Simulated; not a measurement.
# Ta2NOS MXene under W2COF MXene, AA': dipole of the cell against applied field, fitted and tested on a withheld row

System: Ta2NOS MXene under W2COF MXene, AA', 1 S, 2 Ta, 1 N, 2 O, 1 F, 2 W and 1 C in the cell. Cell as run: a = 3.171, b = 3.171, c = 29.948 Å, angles 90.0, 90.0, 120.0°, 10 atoms. From the study “Stack of Ta2NOS MXene under W2COF MXene, upper layer turned by 180° in a perpendicular field”.

Method: plane-wave DFT, PBE-D3(BJ), built-in PAW; response to a field along the normal, atoms held. The program's warnings: xc potential rough in thin density. There is no gap over 0.03 eV, with or without the field. The first relaxation ran with spin and lost its moment, and the later runs have none; other magnetic states were not tried. Spin-orbit coupling is left out, which matters for the bands of elements this heavy.

Results; the value marked ? is withheld:

| applied field (V/Å) | dipole of the cell (e·Å) |
| --- | --- |
| -0.05 | -0.0527 |
| 0 | -0.0206 |
| 0.05 | 0.0115 |
| 0.1 | ? |
| 0.2 | 0.1078 |
| 0.3 | 0.1721 |

**Question.** Fit the rows given and predict the dipole of the cell at applied field = 0.1 V/Å.

**Law.** In a weak field the induced dipole is proportional to the field, so the points should lie on a straight line whose intercept is the permanent dipole. In symbols, p = c0 + c1 F, with dipole of the cell in e·Å.

**Fit.** Least squares on 5 rows: the means are 0.1 for F and 0.04362 for the value; the sums about the means are Sxx = 0.085 and Sxy = 0.05459. So c1 = Sxy/Sxx = 0.642235 and c0 = 0.04362 − c1 × 0.1 = -0.020604.

| applied field (V/Å) | computed | fit | computed − fit |
| --- | --- | --- | --- |
| -0.05 | -0.0527 | -0.05272 | 0.00002 |
| 0 | -0.0206 | -0.02060 | 0.00000 |
| 0.05 | 0.0115 | 0.01151 | -0.00001 |
| 0.2 | 0.1078 | 0.10784 | -0.00004 |
| 0.3 | 0.1721 | 0.17207 | 0.00003 |

The slope, 0.642 e Å²/V, is the response of the cell; times 14.40 eV Å it is a polarisability volume α of 9.25 Å³. Over the cell's area of 8.709 Å², 4πα/A = 13.3 Å, which in a slab model is d (1 − 1/ε).

**Prediction.** At applied field = 0.1 V/Å the law predicts 0.04362 e·Å. The computed value is 0.0436 e·Å, within one unit of its last digit of the prediction. The row lies between fitted rows, so this is an interpolation. The miss is of the size of the rounding of the printed values.

Measured cost of this study's runs, whether or not they are used above (PBE-D3(BJ), Ta2W2CSNO2F, 10 atoms, k-mesh 18×18×1, cutoff 420 eV), all on 4 threads of Intel Xeon Platinum 8488C (Sapphire Rapids), shared host:

| run | runs | wall time |
| --- | --- | --- |
| SCF, bands and DOS | 2 | 45 to 47 s each |
| SCF and bands | 4 | 22 s each |

[Hosts, paths, dates, database ids (printed as entryN), source tags and the programs' standing remarks are cut or masked in the printed files.]

[Maps of the electrostatic potential energy from the program leave out the sawtooth potential of an applied field or a dipole correction, so their vacuum need not be flat; planar profiles and work functions include it.]
